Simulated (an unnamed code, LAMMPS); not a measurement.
# A ladder of settings on glassy B2O3 (85 atoms), part 2 of 4

One fixed geometry of glassy B2O3 (85 atoms) is solved on a ladder of settings. A setting counts as converged where the r.m.s. difference of forces stays under 1 % of the r.m.s. force.

unnamed code; Kohn-Sham DFT, PBE, PAW (set soft_2), plane waves.

The cell: 34 B and 51 O. The quench rate of 10 K/ps far exceeds what a furnace or splat quench reaches. The starting topology of bonds comes from the classical model. Only the Γ point is sampled in the main run, in a cell whose shortest periodic width is 10 Å.

So far. Step 4 (Cutoff 250 eV): Forces differ from the reference by 164 meV/Å r.m.s., 18 % of their size, far over a tolerance of 1 %; the energy by +1230 meV/atom, the pressure by +4.5 GPa and the gap by -0.055 eV. The setting is coarser than the default on purpose.

**5. Dispersion D3(BJ)**

Semilocal functionals miss long-range dispersion, so a term for it is added. Such a term doesn't depend on the density, so the levels stay.

This step: Kohn-Sham DFT, PBE+D3(BJ), PAW (set soft_2), plane waves (unnamed code).

Contents of input.yaml:

```yaml
crystal:
  lattice:
    - [10.2971, 0.0, 0.0]
    - [0.0, 10.2971, 0.0]
    - [0.0, 0.0, 10.2971]
  atoms:
    [... the 85 atom lines of step 3 ...]
kpoints:
  mp_grid: { grid: [1, 1, 1] }
hamiltonian:
  xc: pbe
  dispersion: d3bj
scf:
  occupations: { method: fixed }
output:
  forces: true
  stress: true
  populations: true
  dos:
    method: { smearing: { sigma: 0.15 } }
    de: 0.1
    projected: { site_lists: { B: [B], O: [O] } }
  eigenvalues: true
```

Started as:

```
dft run input.yaml --threads 4 --pin off --max-ram 8192MiB --backend cpu --events-out ev --progress --plain --runs-dir out
```

What it wrote:

```text
[...]
Crystal: 85 atoms, lattice volume = 1091.804 Å³
Basis set: ecut = 420 eV, 21367 PW (Γ), exchange–correlation on 144×144×144 points (8 copies of the dense FFT grid, shifted against one another)
Bands: 289, of which v1, the nominal top of the filled ones, is band 204 counted from 1 (203 counted from 0)
Symmetry: 1 space group operations
[...]
k-points: 1
[...]
SCF iter   1: F=—  HF=-34307.981111 eV  |F-HF|=—  |Δ(HF+E_count)|=         —  Δρ=4.06e-3  dr2=1.44e-1  ethr=1.77e-3  ⟨swp⟩=5.0  Hψ=992  notcnv=0  defer=80
[...]
SCF iter   8: F=—  HF=-34307.994020 eV  |F-HF|=—  |Δ(HF+E_count)|=   3.18e-7  Δρ=4.29e-6  dr2=1.85e-7  ethr=3.01e-10  ⟨swp⟩=2.0  Hψ=414  notcnv=0  defer=83
SCF iter   9: F=-34307.994020 eV  HF=-34307.994020 eV  |F-HF|=1.01e-8  |Δ(HF+E_count)|=   5.63e-8  Δρ=1.01e-6  dr2=1.52e-8  ethr=2.45e-11  ⟨swp⟩=19.0  Hψ=1899  notcnv=0
SCF 1 converged in 9 iterations: F = -34307.994020 eV  dr2 = 1.52e-8
[...]
SCF converged after 9 iterations
Free energy (F): -34307.994020 eV
[...]
Internal energy: -34307.994020 eV  (E = F + TS)
E sigma→0 (E₀):  -34307.994020 eV
Fermi energy:    0.650616 eV
[...]
Σ components = -34307.994020   (vs F -34307.994020, Δ=0.00e0)
--- Forces (eV/Å), atoms counted from 1 ---
  atom   1  B     -2.35486378    -0.35340668     0.32682732
  atom   2  B      0.21453073     1.58452497    -0.69246612
  atom   3  B     -1.24072571     1.58651232     1.21852443
  atom   4  B     -1.14681966    -0.15644945     0.68398989
[...]
atom  85  O      0.38759983     0.23769300    -0.41497664
  max |Σ_I F_I| component: 3.60e-5 eV/Å
--- Stress (GPa, compression-positive) ---
       -8.934376      -1.254741      -0.154140
       -1.254738      -9.552499       0.390926
       -0.154147       0.390928     -13.812248
  P = ⅓ Tr σ = -10.7664 GPa (-107.664 kbar)
--- Band table (eV) ---
[...]
--- Löwdin populations: 85 sites ---
  site symbol       q [e]
     0      B      2.3145
     1      B      2.3231
     2      B      2.2874
[...]
84      O      6.3784
  spilling = 0.009036 (of n_electrons = 408.000000)
```

It took 12 s on 4 threads of Arm Neoverse V1, shared host; peak memory 1.2 GiB; 45 s of CPU time.

Forces differ from the reference by 6.9 meV/Å r.m.s., 0.77 % of their size; the pressure by -1.0 GPa.

**6. Support functions low**

The cell is solved in localised support functions.

This step: Kohn-Sham DFT, PBE, PAW (set soft_2), localised support functions (low) (unnamed code).

input.yaml, the sections that differ from step 5:

```yaml
hamiltonian:
  xc: pbe
scf:
  occupations: { method: fixed }
  eigensolver: { kind: { support_functions: { accuracy: low } } }
  max_iter: 150
output:
  forces: true
  stress: true
  populations: true
  dos:
    method: { smearing: { sigma: 0.1 } }
    de: 0.1
    projected: { site_lists: { B: [B], O: [O] } }
  eigenvalues: true
# crystal, kpoints: as in step 5
```

What it wrote:

```text
Warning: scf.eigensolver.kind.support_functions: disabling space-group detection — the functions' gradient is summed over unrotated k-points, so no spatial operation reduces the k-mesh or symmetrises the density; time reversal is kept, so that k and −k are solved as one point where they differ and the mesh holds both, and exact exchange and, on two spinor components, a DFT+U term hold to it where the run has them: [...]
settings of this run that can trade accuracy for cost: scf.eigensolver.kind.support_functions; scf.eigensolver.kind.support_functions.accuracy: low [...]
[...]
Crystal: 85 atoms, lattice volume = 1091.804 Å³
Basis set: ecut = 420 eV, 21367 PW (Γ), exchange–correlation on 150×150×150 points (8 copies of the dense FFT grid, shifted against one another)
Bands: 245, of which v1, the nominal top of the filled ones, is band 204 counted from 1 (203 counted from 0)
Symmetry: 1 space group operations
k-points: 1
[...]
SCF iter   1: F=—  HF=-34286.852467 eV  |F-HF|=—  |Δ(HF+E_count)|=         —  Δρ=8.95e-2  dr2=7.70e1  ethr=1.00e-1
[...]
SCF iter  11: F=—  HF=-34301.926985 eV  |F-HF|=—  |Δ(HF+E_count)|=   1.35e-3  Δρ=2.93e-5  dr2=1.78e-5  ethr=2.67e-8  κ⁻¹=5.6e-5(r=7)
SCF iter  12: F=-34301.927964 eV  HF=-34301.927964 eV  |F-HF|=1.67e-7  |Δ(HF+E_count)|=   9.79e-4  Δρ=1.36e-5  dr2=3.93e-6  ethr=4.37e-9
SCF 1 converged in 12 iterations: F = -34301.940005 eV  dr2 = 3.93e-6
[...]
output.dos: on the support functions the solved levels are converged up to 7.024 eV from the Fermi level, so that the curves end at 6.414 eV, below the run's highest bands: a larger scf.n_extra_bands or scf.max_iter (beside forces or a stress its default or more) can extend them
SCF converged after 12 iterations
Stability not checked: this state was not tested for a lower state beside it, because the mixer in use, unlike msr1, does not test its closes by its own steps (another_mixer; see scf.mixing.algorithm and scf.lower_state_search)
Free energy (F): -34301.940005 eV
[...]
Internal energy: -34301.940005 eV  (E = F + TS)
E sigma→0 (E₀):  -34301.940005 eV
Fermi energy:    0.650251 eV
[...]
Σ components = -34301.940005   (vs F -34301.940005, Δ=0.00e0)
--- Forces (eV/Å), atoms counted from 1 ---
  atom   1  B     -2.36251908    -0.35914785     0.33429919
  atom   2  B      0.21222210     1.57694193    -0.68666923
  atom   3  B     -1.24760640     1.59256385     1.21716020
  atom   4  B     -1.13583914    -0.15468597     0.69161597
[...]
atom  85  O      0.39979935     0.23044090    -0.41501177
  max |Σ_I F_I| component: 3.00e-3 eV/Å
--- Stress (GPa, compression-positive) ---
       -7.887363      -1.254219      -0.156649
       -1.254216      -8.514399       0.385407
       -0.156658       0.385410     -12.767832
  P = ⅓ Tr σ = -9.7232 GPa (-97.232 kbar)
--- Band table (eV) ---
[...]
--- Löwdin populations: 85 sites ---
  site symbol       q [e]
     0      B      2.3150
     1      B      2.3236
     2      B      2.2879
[...]
84      O      6.3780
  spilling = 0.009051 (of n_electrons = 408.000000)
[...]
```

The job ended after 1.8 min (4 threads; peak memory 2.6 GiB; 7.1 min of CPU time).

The program notes that the band table was not solved further than the SCF left it and it switched symmetry off.

Keys that differ from the reference: support_functions.accuracy = "low" and scf.max_iter = 150.

Forces differ from the reference by 0.69 meV/Å r.m.s., 0.078 % of their size, well within a tolerance of 1 %; the energy by -5.3 meV/atom. It took 1.8 min and 12 cycles; the reference's time can't be set against it, since the two runs asked for unlike analyses.

**7. K-mesh 2×2×2**

A denser mesh tests the sampling of the Brillouin zone.

This step: Kohn-Sham DFT, PBE, PAW (set soft_2), plane waves (unnamed code).

input.yaml, the sections that differ from step 6:

```yaml
kpoints:
  mp_grid: { grid: [2, 2, 2] }
scf:
  occupations: { method: fixed }
# crystal, hamiltonian, output: as in step 6
```

What it wrote:

```text
[...]
Crystal: 85 atoms, lattice volume = 1091.804 Å³
Basis set: ecut = 420 eV, 21367 PW (Γ), exchange–correlation on 144×144×144 points (8 copies of the dense FFT grid, shifted against one another)
Bands: 289, of which v1, the nominal top of the filled ones, is band 204 counted from 1 (203 counted from 0)
Symmetry: 1 space group operations
[...]
k-points: 8
[...]
SCF iter   1: F=—  HF=-34301.498523 eV  |F-HF|=—  |Δ(HF+E_count)|=         —  Δρ=4.07e-3  dr2=1.46e-1  ethr=1.77e-3  ⟨swp⟩=5.0  Hψ=7979  notcnv=0  defer=643
[...]
SCF iter   8: F=—  HF=-34301.508711 eV  |F-HF|=—  |Δ(HF+E_count)|=   3.46e-7  Δρ=4.04e-6  dr2=1.68e-7  ethr=3.19e-10  ⟨swp⟩=2.0  Hψ=3315  notcnv=0  defer=664
SCF iter   9: F=-34301.508711 eV  HF=-34301.508711 eV  |F-HF|=9.47e-9  |Δ(HF+E_count)|=   4.78e-8  Δρ=1.02e-6  dr2=1.48e-8  ethr=2.45e-11  ⟨swp⟩=17.5  Hψ=15803  notcnv=0
SCF 1 converged in 9 iterations: F = -34301.508711 eV  dr2 = 1.48e-8
[...]
SCF converged after 9 iterations
Free energy (F): -34301.508711 eV
[...]
Internal energy: -34301.508711 eV  (E = F + TS)
E sigma→0 (E₀):  -34301.508711 eV
Fermi energy:    0.655887 eV
[...]
Σ components = -34301.508711   (vs F -34301.508711, Δ=0.00e0)
--- Forces (eV/Å), atoms counted from 1 ---
  atom   1  B     -2.36217907    -0.35823795     0.33356235
  atom   2  B      0.20986077     1.57457784    -0.68135836
  atom   3  B     -1.24496959     1.58922884     1.21531863
  atom   4  B     -1.12753118    -0.15314813     0.69174645
[...]
atom  85  O      0.39774283     0.23093288    -0.41162863
  max |Σ_I F_I| component: 3.45e-5 eV/Å
--- Stress (GPa, compression-positive) ---
       -7.904412      -1.253419      -0.155841
       -1.253416      -8.533389       0.386492
       -0.155848       0.386494     -12.778096
  P = ⅓ Tr σ = -9.7386 GPa (-97.386 kbar)
--- Band table (eV; the first three rows and the last of 8) ---
[...]
--- Löwdin populations: 85 sites ---
  site symbol       q [e]
     0      B      2.3140
     1      B      2.3228
     2      B      2.2871
[...]
84      O      6.3785
  spilling = 0.009044 (of n_electrons = 408.000000)
```

Run time: 1.8 min. Hardware: 4 threads; peak memory 6.2 GiB.

Forces differ from the reference by 3.0 meV/Å r.m.s., 0.34 % of their size, within a tolerance of 1 %; the energy by -0.23 meV/atom and the gap by -0.027 eV. It took 1.8 min and 9 cycles; the reference's time can't be set against it, since the two runs asked for unlike analyses.

**8. Functional revPBE**

This functional strengthens the gradient correction of exchange, which tends to weaken binding against PBE.

This step: Kohn-Sham DFT, revPBE, PAW (set soft_2), plane waves (unnamed code).

Edit input.yaml of step 7 so:

```diff
@@ -8,5 +8,5 @@
 kpoints:
-  mp_grid: { grid: [2, 2, 2] }
+  mp_grid: { grid: [1, 1, 1] }
 hamiltonian:
-  xc: pbe
+  xc: revpbe
 scf:
```

What it wrote:

```text
[...]
Crystal: 85 atoms, lattice volume = 1091.804 Å³
Basis set: ecut = 420 eV, 21367 PW (Γ), exchange–correlation on 144×144×144 points (8 copies of the dense FFT grid, shifted against one another)
Bands: 289, of which v1, the nominal top of the filled ones, is band 204 counted from 1 (203 counted from 0)
Symmetry: 1 space group operations
[...]
k-points: 1
[...]
SCF iter   1: F=—  HF=-34395.328964 eV  |F-HF|=—  |Δ(HF+E_count)|=         —  Δρ=3.70e-3  dr2=7.99e-2  ethr=1.77e-3  ⟨swp⟩=5.0  Hψ=1007  notcnv=0  defer=80
[...]
SCF iter   8: F=—  HF=-34395.376461 eV  |F-HF|=—  |Δ(HF+E_count)|=   2.77e-7  Δρ=4.03e-6  dr2=1.41e-7  ethr=2.45e-11  ⟨swp⟩=19.0  Hψ=1934  notcnv=0
SCF iter   9: F=-34395.376461 eV  HF=-34395.376461 eV  |F-HF|=1.12e-8  |Δ(HF+E_count)|=   3.53e-8  Δρ=1.05e-6  dr2=1.11e-8  ethr=2.45e-11  ⟨swp⟩=4.0  Hψ=812  notcnv=0
SCF 1 converged in 9 iterations: F = -34395.376461 eV  dr2 = 1.11e-8
[...]
SCF converged after 9 iterations
Free energy (F): -34395.376461 eV
[...]
Internal energy: -34395.376461 eV  (E = F + TS)
E sigma→0 (E₀):  -34395.376461 eV
Fermi energy:    0.772386 eV
[...]
Σ components = -34395.376461   (vs F -34395.376461, Δ=0.00e0)
--- Forces (eV/Å), atoms counted from 1 ---
  atom   1  B     -2.36777347    -0.35521769     0.33789882
  atom   2  B      0.21760144     1.60032067    -0.69904949
  atom   3  B     -1.25339254     1.59764179     1.23036559
  atom   4  B     -1.15012839    -0.15888156     0.69858656
[...]
atom  85  O      0.37515544     0.26044603    -0.42429129
  max |Σ_I F_I| component: 4.15e-5 eV/Å
--- Stress (GPa, compression-positive) ---
       -5.923793      -1.193045      -0.149788
       -1.193040      -6.443700       0.372954
       -0.149796       0.372957     -10.548639
  P = ⅓ Tr σ = -7.6387 GPa (-76.387 kbar)
--- Band table (eV) ---
[...]
--- Löwdin populations: 85 sites ---
  site symbol       q [e]
     0      B      2.3024
     1      B      2.3112
     2      B      2.2751
[...]
84      O      6.3858
  spilling = 0.009111 (of n_electrons = 408.000000)
```

Elapsed: 12 s, on 4 threads; peak memory 1.2 GiB.

Forces differ from the reference by 44 meV/Å r.m.s., 5.0 % of their size; the pressure by +2.1 GPa and the gap by +0.080 eV.

**9. Functional BLYP**

BLYP pairs Becke exchange with LYP correlation, a common choice for molecules and liquids; it tends to underbind solids.

This step: Kohn-Sham DFT, BLYP, PAW (set soft_2), plane waves (unnamed code).

Edit input.yaml of step 8 so:

```diff
@@ -10,3 +10,3 @@
 hamiltonian:
-  xc: revpbe
+  xc: blyp
 scf:
@@ -18,3 +18,3 @@
   dos:
-    method: { smearing: { sigma: 0.1 } }
+    method: { smearing: { sigma: 0.08 } }
     de: 0.1
```

What it wrote:

```text
[...]
Crystal: 85 atoms, lattice volume = 1091.804 Å³
Basis set: ecut = 420 eV, 21367 PW (Γ), exchange–correlation on 144×144×144 points (8 copies of the dense FFT grid, shifted against one another)
Bands: 289, of which v1, the nominal top of the filled ones, is band 204 counted from 1 (203 counted from 0)
Symmetry: 1 space group operations
[...]
k-points: 1
[...]
SCF iter   1: F=—  HF=-34424.244720 eV  |F-HF|=—  |Δ(HF+E_count)|=         —  Δρ=1.21e-2  dr2=7.89e-1  ethr=1.77e-3  ⟨swp⟩=5.0  Hψ=993  notcnv=0  defer=80
[...]
SCF iter   8: F=—  HF=-34424.025261 eV  |F-HF|=—  |Δ(HF+E_count)|=   2.92e-7  Δρ=7.45e-6  dr2=5.61e-7  ethr=6.07e-10  ⟨swp⟩=2.0  Hψ=414  notcnv=0  defer=83
SCF iter   9: F=-34424.025261 eV  HF=-34424.025261 eV  |F-HF|=8.29e-9  |Δ(HF+E_count)|=   5.82e-8  Δρ=1.71e-6  dr2=4.69e-8  ethr=2.45e-11  ⟨swp⟩=19.0  Hψ=1964  notcnv=0
SCF 1 converged in 9 iterations: F = -34424.025261 eV  dr2 = 4.69e-8
[...]
SCF converged after 9 iterations
Free energy (F): -34424.025261 eV
[...]
Internal energy: -34424.025261 eV  (E = F + TS)
E sigma→0 (E₀):  -34424.025261 eV
Fermi energy:    0.869235 eV
[...]
Σ components = -34424.025261   (vs F -34424.025261, Δ=0.00e0)
--- Forces (eV/Å), atoms counted from 1 ---
  atom   1  B     -2.35226190    -0.38404731     0.32922551
  atom   2  B      0.14708755     1.54852660    -0.67770355
  atom   3  B     -1.24746857     1.59253962     1.19079512
  atom   4  B     -1.09695820    -0.17674846     0.68766484
[...]
atom  85  O      0.38960889     0.24512480    -0.42445492
  max |Σ_I F_I| component: 3.12e-5 eV/Å
--- Stress (GPa, compression-positive) ---
       -6.722161      -1.267901      -0.162800
       -1.267906      -7.208991       0.390037
       -0.162788       0.390033     -11.411280
  P = ⅓ Tr σ = -8.4475 GPa (-84.475 kbar)
--- Band table (eV) ---
[...]
--- Löwdin populations: 85 sites ---
  site symbol       q [e]
     0      B      2.3001
     1      B      2.3077
     2      B      2.2731
[...]
84      O      6.3884
  spilling = 0.009008 (of n_electrons = 408.000000)
```

Wall time 12 s (4 threads); peak memory 1.2 GiB.

Forces differ from the reference by 25 meV/Å r.m.s., 2.8 % of their size; the pressure by +1.3 GPa and the gap by +0.060 eV.

**10. Cutoff 500 eV**

A higher cutoff tests whether the basis of the reference is converged. It goes from 420 to 500 eV.

This step: Kohn-Sham DFT, PBE, PAW (set soft_2), plane waves (unnamed code).

Edit input.yaml of step 9 so:

```diff
@@ -10,3 +10,3 @@
 hamiltonian:
-  xc: blyp
+  xc: pbe
 scf:
@@ -22 +22,3 @@
   eigenvalues: true
+basis:
+  ecutwfc: "500 eV"
```

What it wrote:

```text
[...]
Crystal: 85 atoms, lattice volume = 1091.804 Å³
Basis set: ecut = 500 eV, 27633 PW (Γ), exchange–correlation on 160×160×160 points (8 copies of the dense FFT grid, shifted against one another)
Bands: 289, of which v1, the nominal top of the filled ones, is band 204 counted from 1 (203 counted from 0)
Symmetry: 1 space group operations
[...]
k-points: 1
[...]
SCF iter   1: F=—  HF=-34301.808872 eV  |F-HF|=—  |Δ(HF+E_count)|=         —  Δρ=4.05e-3  dr2=1.41e-1  ethr=1.77e-3  ⟨swp⟩=5.0  Hψ=1007  notcnv=0  defer=80
[...]
SCF iter   8: F=—  HF=-34301.807897 eV  |F-HF|=—  |Δ(HF+E_count)|=   2.95e-7  Δρ=4.38e-6  dr2=1.86e-7  ethr=2.86e-10  ⟨swp⟩=2.0  Hψ=414  notcnv=0  defer=83
SCF iter   9: F=-34301.807897 eV  HF=-34301.807897 eV  |F-HF|=9.47e-9  |Δ(HF+E_count)|=   5.79e-8  Δρ=9.85e-7  dr2=1.45e-8  ethr=2.45e-11  ⟨swp⟩=20.0  Hψ=1938  notcnv=0
SCF 1 converged in 9 iterations: F = -34301.807897 eV  dr2 = 1.45e-8
[...]
SCF converged after 9 iterations
Free energy (F): -34301.807897 eV
[...]
Internal energy: -34301.807897 eV  (E = F + TS)
E sigma→0 (E₀):  -34301.807897 eV
Fermi energy:    0.650785 eV
[...]
Σ components = -34301.807897   (vs F -34301.807897, Δ=0.00e0)
--- Forces (eV/Å), atoms counted from 1 ---
  atom   1  B     -2.36236023    -0.35815338     0.33449672
  atom   2  B      0.21191819     1.57702825    -0.68660921
  atom   3  B     -1.24751312     1.59207374     1.21611858
  atom   4  B     -1.13555568    -0.15444348     0.69182890
[...]
atom  85  O      0.39980881     0.23046853    -0.41425267
  max |Σ_I F_I| component: 3.31e-5 eV/Å
--- Stress (GPa, compression-positive) ---
       -7.882122      -1.253267      -0.156446
       -1.253263      -8.507841       0.385451
       -0.156453       0.385453     -12.759001
  P = ⅓ Tr σ = -9.7163 GPa (-97.163 kbar)
--- Band table (eV) ---
[...]
--- Löwdin populations: 85 sites ---
  site symbol       q [e]
     0      B      2.3153
     1      B      2.3238
     2      B      2.2882
[...]
84      O      6.3777
  spilling = 0.009061 (of n_electrons = 408.000000)
```

The job ended after 14 s (4 threads; peak memory 1.5 GiB; 54 s of CPU time).

Forces differ from the reference by 0.69 meV/Å r.m.s., 0.078 % of their size, well within a tolerance of 1 %; the energy by -3.7 meV/atom and the pressure by +0.025 GPa.

[end of part 2 of 4]

[Logs are printed without paths, hosts, clocks, repeated set-up lines and the standing remarks that a program may print on its own settings, such as how far it seeks lower states.]

[Hosts, paths, dates, database ids (printed as entryN), source tags and the programs' standing remarks are cut or masked in the printed files.]
